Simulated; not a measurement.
# Zn5Cd3S8 (Cd on 38 % of the Zn sites, one arrangement): spectral function in the small cell's zone

Aim: the bands of Zn5Cd3S8 (Cd on 38 % of the Zn sites, one arrangement) unfolded onto the small cell's zone, to see what the second element does to them. Spin–orbit coupling is left out of the bands unless a step names it.

Program: an electronic-structure code. Level of theory: DFT, LDA, plane-wave PAW, scalar-relativistic; PAW set soft_1. Results are calculated unless marked as measured.

The structure was built from a prototype and need not be the compound's stable phase.

## Step 1: The structure

The structure is trigonal, space group R3m (No. 160). The conventional cell has a = 7.873 Å, b = 7.873 Å, c = 19.284 Å, α = 90.00°, β = 90.00°, γ = 120.00°. Cd has 4 S at 2.41 Å nearest. Zn has 4 S at 2.41 Å nearest. Nearest to Zn lie 4 S at 2.41 Å. Nearest to S lie 3 Cd at 2.41 Å and 1 Zn at 2.41 Å. Nearest to S lie 2 Cd at 2.41 Å and 2 Zn at 2.41 Å. It derives from ZnS. How the cell was made: substitutional alloy; site: Zn; solute: Cd; fraction 0.375; sites picked by the rule 'random', which a small cell need not show; lattice typed at the start; fraction of CdS: 0.375. Farther neighbours and most contacts between anions are not listed.

## Step 2: Relaxation

Atoms near a foreign or missing neighbour move off the ideal sites, so they are relaxed first.

The input, input.yaml:

```yaml
crystal:
  lattice:
    - [0.0, 5.566875, 5.566875]
    - [5.566875, 0.0, 5.566875]
    - [5.566875, 5.566875, 0.0]
  atoms:
    - { symbol: Cd, position: [0.0, 0.0, 0.0] }
    - { symbol: Cd, position: [0.0, 0.0, 0.5] }
    - { symbol: Zn, position: [0.0, 0.5, 0.0] }
    - { symbol: Zn, position: [0.0, 0.5, 0.5] }
    - { symbol: Cd, position: [0.5, 0.0, 0.0] }
    - { symbol: Zn, position: [0.5, 0.0, 0.5] }
    - { symbol: Zn, position: [0.5, 0.5, 0.0] }
    - { symbol: Zn, position: [0.5, 0.5, 0.5] }
    - { symbol: S, position: [0.125, 0.125, 0.125] }
    - { symbol: S, position: [0.125, 0.125, 0.625] }
    - { symbol: S, position: [0.125, 0.625, 0.125] }
    - { symbol: S, position: [0.125, 0.625, 0.625] }
    - { symbol: S, position: [0.625, 0.125, 0.125] }
    - { symbol: S, position: [0.625, 0.125, 0.625] }
    - { symbol: S, position: [0.625, 0.625, 0.125] }
    - { symbol: S, position: [0.625, 0.625, 0.625] }
kpoints:
  mp_grid: { grid: [4, 4, 4] }
scf:
  occupations: { method: fermi_dirac, width: 0.02 }
  n_extra_bands: 18
hamiltonian:
  xc: lda
  pseudopotentials: { kind: paw, paw: { folder: soft_1 }, xc_functional: pbe }
output:
  forces: true
relax:
  f_tol: 0.03
  max_steps: 40
```

Launch:

```bash
$ dft run input.yaml --threads 4 --pin off --max-ram 11264MiB --backend cpu --events-out ev --progress --plain --runs-dir out
```

Numbers of over 12 decimals in the logs are rounded to 6 here.

What it wrote:

```text
scf.n_extra_bands = 18 over 84 filled bands (N_el = 168.0): the run solves 102 bands
Engine: dft, x86_64-unknown-linux-gnu
Pseudopotentials: kind: paw
Pseudopotential: Cd, paw, valence charge 20, recommended cutoff 420 eV (normal), soft_1/Cd.paw
Pseudopotential: Zn, paw, valence charge 12, recommended cutoff 420 eV (normal), soft_1/Zn.paw
Pseudopotential: S, paw, valence charge 6, recommended cutoff 420 eV (normal), soft_1/S.paw
Functional definition: SPW92
  exchange = slater_x
  correlation = pw_c
Crystal: 16 atoms, lattice volume = 345.036 Å³
Basis set: ecut = 420 eV, 6735 PW (Γ)
Bands: 102, of which v1, the nominal top of the filled ones, is band 84 counted from 1 (83 counted from 0)
Symmetry: 6 space group operations
Space group: R3m (ITA 160), of the structure as read, at distance tolerance 7.0e-5 Å
k-points: 13 of 64 (time reversal used)
Non-local potential: Cd, projectors of the file, l = 0: 3, l = 1: 2, l = 2: 2, l = 3: 1
Non-local potential: Zn, projectors of the file, l = 0: 2, l = 1: 2, l = 2: 3, l = 3: 1
Non-local potential: S, projectors of the file, l = 0: 2, l = 1: 2, l = 2: 1
PAW form: soft (Blöchl's): semilocal exchange-correlation on the pseudo side does not see the compensation charge
PAW frozen core: Cd, regenerated for the run's functional, and the local potential with it (the file was generated under x = pbe(κ = 0.804, μ = 0.219515), c = pbe(β = 0.066725))
PAW frozen core: Zn, regenerated for the run's functional, and the local potential with it (the file was generated under x = pbe(κ = 0.804, μ = 0.219515), c = pbe(β = 0.066725))
PAW frozen core: S, regenerated for the run's functional, and the local potential with it (the file was generated under x = pbe(κ = 0.804, μ = 0.219515), c = pbe(β = 0.066725))
PAW one-centre angular grid: Cd, 590 points (default); XC on 64 Gauss nodes
PAW one-centre angular grid: Zn, 590 points (default); XC on 64 Gauss nodes
PAW one-centre angular grid: S, 110 points (default); XC on 64 Gauss nodes
Initial density: superposition of atomic densities (chi_scale 0.1, normalization cell, long waves kept (reshape's long-wave potential 0.04 eV rms))
Initial wavefunctions: pseudopotential atomic-orbital guess
Functional: x = slater, c = lda
SCF iter   1: F=—  HF=-47552.817042 eV  |F-HF|=—  |Δ(HF+E_count)|=         —  Δρ=3.06e-2  dr2=2.53e0  ethr=3.10e-3  ⟨swp⟩=7.2  Hψ=5847  notcnv=0  defer=35
preconditioner: auto → Resta (q_TF=auto, 2.420 Å⁻¹)  ε∞=5.6  [insulator: Δε(μ)=1.597 eV  Ē_g=11.140 eV  σ=0.020 eV  W_gap=1.00  n_scr=64 (ndim 8)  ℏωp=24.0 eV  f_vac=0.009  D(μ)=0.00/eV (n_scr^D=0)  ε∞_Penn≈5.6]
SCF iter   2: F=—  HF=-47552.169995 eV  |F-HF|=—  |Δ(HF+E_count)|=   6.47e-1  Δρ=1.36e-2  dr2=5.72e-1  ethr=1.50e-3  ⟨swp⟩=2.0  Hψ=2466  notcnv=0  defer=134
SCF iter   3: F=—  HF=-47552.062385 eV  |F-HF|=—  |Δ(HF+E_count)|=   1.08e-1  Δρ=7.18e-3  dr2=1.21e-1  ethr=3.41e-4  ⟨swp⟩=2.5  Hψ=1955  notcnv=0  defer=134
SCF iter   4: F=—  HF=-47552.027273 eV  |F-HF|=—  |Δ(HF+E_count)|=   3.51e-2  Δρ=2.79e-3  dr2=1.96e-2  ethr=7.22e-5  ⟨swp⟩=2.8  Hψ=2312  notcnv=0  defer=134
SCF iter   5: F=—  HF=-47552.023621 eV  |F-HF|=—  |Δ(HF+E_count)|=   3.65e-3  Δρ=8.28e-4  dr2=2.62e-3  ethr=1.17e-5  ⟨swp⟩=2.1  Hψ=1930  notcnv=0  defer=134
SCF iter   6: F=—  HF=-47552.023935 eV  |F-HF|=—  |Δ(HF+E_count)|=   3.13e-4  Δρ=2.15e-4  dr2=2.03e-4  ethr=1.56e-6  ⟨swp⟩=2.2  Hψ=2141  notcnv=0  defer=134
SCF iter   7: F=—  HF=-47552.024003 eV  |F-HF|=—  |Δ(HF+E_count)|=   6.82e-5  Δρ=9.03e-5  dr2=3.16e-5  ethr=1.21e-7  ⟨swp⟩=3.0  Hψ=2229  notcnv=0  defer=134
SCF iter   8: F=-47552.024000 eV  HF=-47552.024000 eV  |F-HF|=1.21e-8  |Δ(HF+E_count)|=   2.61e-6  Δρ=2.29e-5  dr2=1.27e-6  ethr=1.34e-8  ⟨swp⟩=4.8  Hψ=4345  notcnv=0
SCF 1 converged in 8 iterations: F = -47552.024000 eV  dr2 = 1.27e-6
  greatest PAW one-centre occupation: 1.001 electrons in one spin orbital (limit 2), on the Cd atom at site 4 (counted from 0), in its partial waves of l = 0
relax step   1: F+E_penalty+E_count = -47552.02400024 eV  Δ(F+E_penalty+E_count) = +0.000e0 eV  max|allowed force component| = 1.576e0 eV/Å  Δτ_max = 0.0000 Å  (8 SCF iters, dr2 threshold 2.25e-5 eV, accepted)
Initial density: handed on by an earlier stage of this run
Initial wavefunctions: those handed on with the density
iter 1 solved again at ethr=2.37e-5 eV; its pass at ethr=3.10e-3 eV (dr2=3.99e-2 eV) is discarded
SCF iter   1: F=—  HF=-47552.651357 eV  |F-HF|=—  |Δ(HF+E_count)|=         —  Δρ=4.37e-3  dr2=4.12e-2  ethr=2.37e-5  ⟨swp⟩=2.2  Hψ=5941  notcnv=0  defer=138
preconditioner: auto → Resta (q_TF=auto, 2.420 Å⁻¹)  ε∞=5.9  [insulator: Δε(μ)=1.305 eV  Ē_g=10.798 eV  σ=0.020 eV  W_gap=1.00  n_scr=64 (ndim 8)  ℏωp=24.0 eV  f_vac=0.051  D(μ)=0.00/eV (n_scr^D=0)  ε∞_Penn≈5.9]
SCF iter   2: F=—  HF=-47552.644232 eV  |F-HF|=—  |Δ(HF+E_count)|=   7.13e-3  Δρ=2.25e-3  dr2=1.13e-2  ethr=2.37e-5  ⟨swp⟩=2.3  Hψ=1890  notcnv=0  defer=138
SCF iter   3: F=—  HF=-47552.643050 eV  |F-HF|=—  |Δ(HF+E_count)|=   1.18e-3  Δρ=1.08e-3  dr2=2.66e-3  ethr=6.74e-6  ⟨swp⟩=2.1  Hψ=1993  notcnv=0  defer=138
SCF iter   4: F=—  HF=-47552.642000 eV  |F-HF|=—  |Δ(HF+E_count)|=   1.05e-3  Δρ=2.98e-4  dr2=4.00e-4  ethr=1.58e-6  ⟨swp⟩=2.0  Hψ=1897  notcnv=0  defer=138
SCF iter   5: F=-47552.641879 eV  HF=-47552.641912 eV  |F-HF|=3.30e-5  |Δ(HF+E_count)|=   8.72e-5  Δρ=8.47e-5  dr2=6.49e-5  ethr=5.95e-8  ⟨swp⟩=3.5  Hψ=5154  notcnv=0
SCF 2 converged in 5 iterations: F = -47552.641879 eV  dr2 = 6.49e-5
relax step   2: F+E_penalty+E_count = -47552.64187942 eV  Δ(F+E_penalty+E_count) = -6.179e-1 eV  max|allowed force component| = 2.502e-1 eV/Å  Δτ_max = 0.1177 Å  (5 SCF iters, dr2 threshold 1.00e-4 eV, accepted)
SCF iter   1: F=—  HF=-47552.661504 eV  |F-HF|=—  |Δ(HF+E_count)|=         —  Δρ=8.50e-4  dr2=1.35e-3  ethr=8.50e-6  ⟨swp⟩=5.6  Hψ=3911  notcnv=0  defer=136
preconditioner: auto → Resta (q_TF=auto, 2.420 Å⁻¹)  ε∞=5.9  [insulator: Δε(μ)=1.290 eV  Ē_g=10.791 eV  σ=0.020 eV  W_gap=1.00  n_scr=64 (ndim 8)  ℏωp=24.0 eV  f_vac=0.051  D(μ)=0.00/eV (n_scr^D=0)  ε∞_Penn≈5.9]
SCF iter   2: F=—  HF=-47552.661168 eV  |F-HF|=—  |Δ(HF+E_count)|=   3.36e-4  Δρ=4.44e-4  dr2=4.04e-4  ethr=8.02e-7  ⟨swp⟩=2.0  Hψ=1977  notcnv=0  defer=136
SCF iter   3: F=—  HF=-47552.661134 eV  |F-HF|=—  |Δ(HF+E_count)|=   3.42e-5  Δρ=2.41e-4  dr2=1.14e-4  ethr=2.40e-7  ⟨swp⟩=2.0  Hψ=1827  notcnv=0  defer=136
SCF iter   4: F=—  HF=-47552.661085 eV  |F-HF|=—  |Δ(HF+E_count)|=   4.81e-5  Δρ=4.74e-5  dr2=1.23e-5  ethr=6.76e-8  ⟨swp⟩=2.0  Hψ=1849  notcnv=0  defer=136
SCF iter   5: F=-47552.661083 eV  HF=-47552.661084 eV  |F-HF|=8.26e-7  |Δ(HF+E_count)|=   1.23e-6  Δρ=1.88e-5  dr2=1.64e-6  ethr=2.33e-9  ⟨swp⟩=5.0  Hψ=4791  notcnv=0
SCF 3 converged in 5 iterations: F = -47552.661083 eV  dr2 = 1.64e-6
relax step   3: F+E_penalty+E_count = -47552.66108340 eV  Δ(F+E_penalty+E_count) = -1.920e-2 eV  max|allowed force component| = 3.751e-2 eV/Å  Δτ_max = 0.0235 Å  (5 SCF iters, dr2 threshold 3.91e-6 eV, accepted)
SCF iter   1: F=—  HF=-47552.662352 eV  |F-HF|=—  |Δ(HF+E_count)|=         —  Δρ=3.57e-4  dr2=4.34e-4  ethr=6.97e-7  ⟨swp⟩=4.5  Hψ=3861  notcnv=0  defer=136
preconditioner: auto → Resta (q_TF=auto, 2.420 Å⁻¹)  ε∞=5.9  [insulator: Δε(μ)=1.293 eV  Ē_g=10.793 eV  σ=0.020 eV  W_gap=1.00  n_scr=64 (ndim 8)  ℏωp=24.0 eV  f_vac=0.051  D(μ)=0.00/eV (n_scr^D=0)  ε∞_Penn≈5.9]
SCF iter   2: F=—  HF=-47552.662253 eV  |F-HF|=—  |Δ(HF+E_count)|=   9.90e-5  Δρ=1.97e-4  dr2=1.45e-4  ethr=2.59e-7  ⟨swp⟩=1.0  Hψ=1534  notcnv=0  defer=136
SCF iter   3: F=—  HF=-47552.662214 eV  |F-HF|=—  |Δ(HF+E_count)|=   3.92e-5  Δρ=6.79e-5  dr2=2.02e-5  ethr=8.64e-8  ⟨swp⟩=2.0  Hψ=1827  notcnv=0  defer=136
SCF iter   4: F=—  HF=-47552.662141 eV  |F-HF|=—  |Δ(HF+E_count)|=   7.33e-5  Δρ=4.32e-5  dr2=8.11e-6  ethr=1.20e-8  ⟨swp⟩=2.0  Hψ=1824  notcnv=0  defer=136
SCF iter   5: F=—  HF=-47552.662138 eV  |F-HF|=—  |Δ(HF+E_count)|=   2.45e-6  Δρ=1.77e-5  dr2=1.63e-6  ethr=4.83e-9  ⟨swp⟩=2.0  Hψ=1808  notcnv=0  defer=136
SCF iter   6: F=—  HF=-47552.662138 eV  |F-HF|=—  |Δ(HF+E_count)|=   5.63e-7  Δρ=5.07e-6  dr2=1.90e-7  ethr=9.68e-10  ⟨swp⟩=2.0  Hψ=2076  notcnv=0  defer=136
SCF iter   7: F=-47552.662138 eV  HF=-47552.662138 eV  |F-HF|=1.84e-8  |Δ(HF+E_count)|=   3.75e-8  Δρ=2.21e-6  dr2=2.56e-8  ethr=5.95e-11  ⟨swp⟩=5.0  Hψ=4449  notcnv=0
SCF 4 converged in 7 iterations: F = -47552.662138 eV  dr2 = 2.56e-8
relax step   4: F+E_penalty+E_count = -47552.66213757 eV  Δ(F+E_penalty+E_count) = -1.054e-3 eV  max|allowed force component| = 5.387e-3 eV/Å  Δτ_max = 0.0088 Å  (7 SCF iters, accepted)
NSCF: frozen V_eff on 13 k-points
the band table was solved once a step of the walk had ended and its energy, with any forces and stress, was formed, with the checks that follow a solve (6671 applications of the Hamiltonian). They found nothing against the state; the energy, forces and stress were not computed again (output.eigenvalues in the input reference)
SCF converged after 7 iterations
Free energy (F): -47552.662138 eV
Harris-Foulkes:  -47552.662138 eV  (|F-HF|=1.84e-8)
Internal energy: -47552.662138 eV  (E = F + TS)
E sigma→0 (E₀):  -47552.662138 eV
Fermi energy:    6.721604 eV
--- Per-component energies (eV) ---
  E_band       = -1550.564565
  E_kinetic    = 2907.070585
  E_local      = -23766.807947  (includes V_loc(G=0)·N_el)
  E_nonlocal   = 4777.355587
  E_hartree    = 9953.255460
  E_xc         = -1560.108281
  E_vxc        = -1508.576310  (∫ρ·V_xc dr)
  E_paw        = -25629.021417  (= ΣΔE_a)
  E_vpaw       = -3866.113427  (= ΣTr[D̂ρ^β])
  E_aug_tail   = -0.000472  (compensation charges beyond the density's cutoff)
  E_ewald      = -14245.716660
  E_core_change = 11.311007  (= ΣΔE_core)
  E_smearing   = -0.000000  (= −TS)
  E_closure    = 0.000000  (closes the sum)
  Σ components = -47552.662138   (vs F -47552.662138, Δ=0.00e0)
--- Forces (eV/Å), atoms counted from 1 ---
  atom   1  Cd    -0.00538769     0.00435845    -0.00538769
  atom   2  Cd    -0.00435845     0.00538769    -0.00538769
  atom   3  Zn    -0.00262778     0.00262778    -0.00262778
  atom   4  Zn     0.00237613    -0.00237613    -0.00266984
  atom   5  Cd    -0.00538769     0.00538769    -0.00435845
  atom   6  Zn     0.00076579    -0.00076579     0.00076579
  atom   7  Zn    -0.00266984    -0.00237613     0.00237613
  atom   8  Zn     0.00237613     0.00266984     0.00237613
  atom   9  S      0.00088432    -0.00088432     0.00088432
  atom  10  S      0.00236729    -0.00236729     0.00109135
  atom  11  S      0.00475978    -0.00084071     0.00475978
  atom  12  S      0.00084071    -0.00475978     0.00475978
  atom  13  S      0.00109135    -0.00236729     0.00236729
  atom  14  S      0.00236729    -0.00109135     0.00236729
  atom  15  S      0.00475978    -0.00475978     0.00084071
  atom  16  S     -0.00216928     0.00216928    -0.00216928
  max |Σ_I F_I| component: 1.22e-5 eV/Å
--- Band table (eV; the first three rows and the last of 13) ---
  k-point 0: bands = [... 80 lower, 5.2999, 5.9947, 6.0663, 6.0663, 7.3625, 8.7863, 8.9402, 8.9424, ... 14 higher]
  k-point 1: bands = [... 80 lower, 5.3196, 5.3550, 5.8916, 5.9434, 8.2389, 8.9321, 9.3948, 9.5474, ... 14 higher]
  k-point 2: bands = [... 80 lower, 5.5427, 5.5482, 5.6345, 5.7199, 8.8370, 8.9754, 9.7971, 9.9061, ... 14 higher]
  k-point 12: bands = [... 80 lower, 5.0608, 5.1941, 5.2176, 5.3833, 9.9466, 10.1005, 10.1054, 10.1488, ... 14 higher]
--- Relaxed structure (4 steps of the walk, 4 accepted, 0 SCFs on fresh bases) ---
  F+E_penalty+E_count = -47552.66213757 eV   max|allowed force component| = 5.387e-3 eV/Å
  atoms:
    - { symbol: Cd, position: [-0.000155767, -0.00258413, -0.000155767] }
    - { symbol: Cd, position: [-0.000155767, -0.00258413, 0.502896] }
    - { symbol: Zn, position: [-0.000526221, 0.501579, -0.000526221] }
    - { symbol: Zn, position: [-3.878360617137755e-5, 0.500521, 0.499759] }
    - { symbol: Cd, position: [0.502896, -0.00258413, -0.000155767] }
    - { symbol: Zn, position: [0.500042, -0.000126623, 0.500042] }
    - { symbol: Zn, position: [0.499759, 0.500521, -3.878360617137755e-5] }
    - { symbol: Zn, position: [0.499759, 0.500521, 0.499759] }
    - { symbol: S, position: [0.118477, 0.144568, 0.118477] }
    - { symbol: S, position: [0.137550, 0.137405, 0.612522] }
    - { symbol: S, position: [0.130667, 0.607351, 0.130667] }
    - { symbol: S, position: [0.130667, 0.607351, 0.631316] }
    - { symbol: S, position: [0.612522, 0.137405, 0.137550] }
    - { symbol: S, position: [0.612522, 0.137405, 0.612522] }
    - { symbol: S, position: [0.631316, 0.607351, 0.130667] }
    - { symbol: S, position: [0.624699, 0.625902, 0.624699] }
```

The job ended after 35 s (4 threads of Intel Xeon Platinum 8259CL at 2.50GHz (Skylake/Cascade Lake), shared host; peak memory 1.2 GiB).

Relaxation path:

| step | energy less that of the first step (eV) | largest force component (eV/Å) |
| --- | --- | --- |
| 1 | 0.0000 | 1.5759 |
| 2 | -0.6179 | 0.2502 |
| 3 | -0.6371 | 0.0375 |
| 4 | -0.6381 | 0.0054 |

The run keeps the 6 symmetry operations that it works with, so distortions that break them were not tested.

The atoms that moved most (Å):

| atom | dx | dy | dz | length |
| --- | --- | --- | --- | --- |
| S10 | 0.000 | 0.000 | 0.139 | 0.139 |
| S13 | 0.139 | 0.000 | 0.000 | 0.139 |
| S14 | 0.000 | -0.139 | 0.000 | 0.139 |
| S9 | 0.073 | -0.073 | 0.073 | 0.126 |
| S12 | -0.063 | 0.067 | -0.067 | 0.113 |
| S15 | -0.067 | 0.067 | -0.063 | 0.113 |
| S11 | -0.067 | 0.063 | -0.067 | 0.113 |
| Cd5 | -0.015 | 0.015 | 0.002 | 0.022 |

Numbers from this step:

| Property | Result |
| --- | --- |
| free energy | -47552.6621 eV |
| Fermi energy | 6.722 eV |
| symmetry operations | 6 |
| gap on the k-mesh | 1.296 eV |

The relaxation ends 40 meV an atom lower, with a largest force component of 0.0054 eV/Å.

(Continued in part 2 of 3.)

[Logs are printed without paths, hosts, clocks, repeated set-up lines and the standing remarks that a program may print on its own settings, such as how far it seeks lower states.]

[Hosts, paths, dates, database ids (printed as entryN), source tags and the programs' standing remarks are cut or masked in the printed files.]

[Maps of the electrostatic potential energy from the program leave out the sawtooth potential of an applied field or a dipole correction, so their vacuum need not be flat; work functions include it.]
